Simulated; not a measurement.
Entries from a set of simulations; values are calculated unless marked as measured.

```cif
data_rh10n
_symmetry_space_group_name_H-M 'P 1'
_symmetry_Int_Tables_number 1
_cell_length_a 3.8000
_cell_length_b 5.3740
_cell_length_c 22.8740
_cell_angle_alpha 90.000
_cell_angle_beta 90.000
_cell_angle_gamma 90.000
_cell_volume 467.12
loop_
_atom_site_label
_atom_site_type_symbol
_atom_site_fract_x
_atom_site_fract_y
_atom_site_fract_z
_atom_site_occupancy
Rh1 Rh 0.00000 0.00000 0.37160 1
Rh2 Rh 0.00000 0.50000 0.37160 1
Rh3 Rh 0.50000 0.25000 0.43034 1
Rh4 Rh 0.50000 0.75000 0.43034 1
Rh5 Rh 0.00000 0.99892 0.48750 1
Rh6 Rh 0.00000 0.50108 0.48750 1
Rh7 Rh 0.50000 0.25000 0.54782 1
Rh8 Rh 0.50000 0.75000 0.55313 1
Rh9 Rh 0.00000 0.00830 0.60770 1
Rh10 Rh 0.00000 0.49170 0.60770 1
N11 N 0.50000 0.25000 0.62957 1
_calc_subject 'Simulated STM of Rh(110)-(2x1)-N, hollow site'
_calc_method 'plane-wave DFT, PBE, built-in PAW; Tersoff-Hamann images (and 3 further levels or steps)'
_calc_program 'unnamed code'
_calc_settings_of_one_run 'cutoff 420 eV, 16×12×1 k-mesh, Fermi-Dirac occupations, smearing width 0.05 eV, surface Rh(110)-(2x1)-N, hollow site, biases (-0.2, -0.7, -1.5, 0.2, 0.7, 1.5) V, heights (3.5) Å, PAW set soft 2'
_calc_cost '6 runs, 12 min in all on 4 threads of Arm Neoverse V1, shared host (the runs of this entry)'
_calc_notes 'This run has no spin polarisation although its electron count is odd. The program’s warnings: published levels not confirmed and xc potential rough in thin density. The in-plane cell was held at the value typed in, not relaxed. Spin-orbit coupling is left out, which matters for the bands of elements this heavy.'
_calc_work_function '5.11 eV'
_calc_filled_states_sample_bias_minus_0p2_v_setpoint_the_mean_density_at_3p5_a 'corrugation 0.39 Å, highest over Rh'
_calc_filled_states_sample_bias_minus_0p7_v_setpoint_the_mean_density_at_3p5_a 'corrugation 0.40 Å, highest 1.4 Å off the nearest upper atom (Rh)'
_calc_filled_states_sample_bias_minus_1p5_v_setpoint_the_mean_density_at_3p5_a 'corrugation 0.39 Å, highest 1.4 Å off the nearest upper atom (Rh)'
_calc_empty_states_sample_bias_plus_0p2_v_setpoint_the_mean_density_at_3p5_a 'corrugation 0.41 Å, highest over Rh'
_calc_empty_states_sample_bias_plus_0p7_v_setpoint_the_mean_density_at_3p5_a 'corrugation 0.53 Å, highest 0.9 Å off the nearest upper atom (Rh)'
_calc_empty_states_sample_bias_plus_1p5_v_setpoint_the_mean_density_at_3p5_a 'corrugation 0.18 Å, highest 0.8 Å off the nearest upper atom (Rh)'
```

[Logs are printed without paths, hosts, clocks, repeated set-up lines and the standing remarks that a program may print on its own settings, such as how far it seeks lower states.]

[Hosts, paths, dates, database ids (printed as entryN), source tags and the programs' standing remarks are cut or masked in the printed files.]
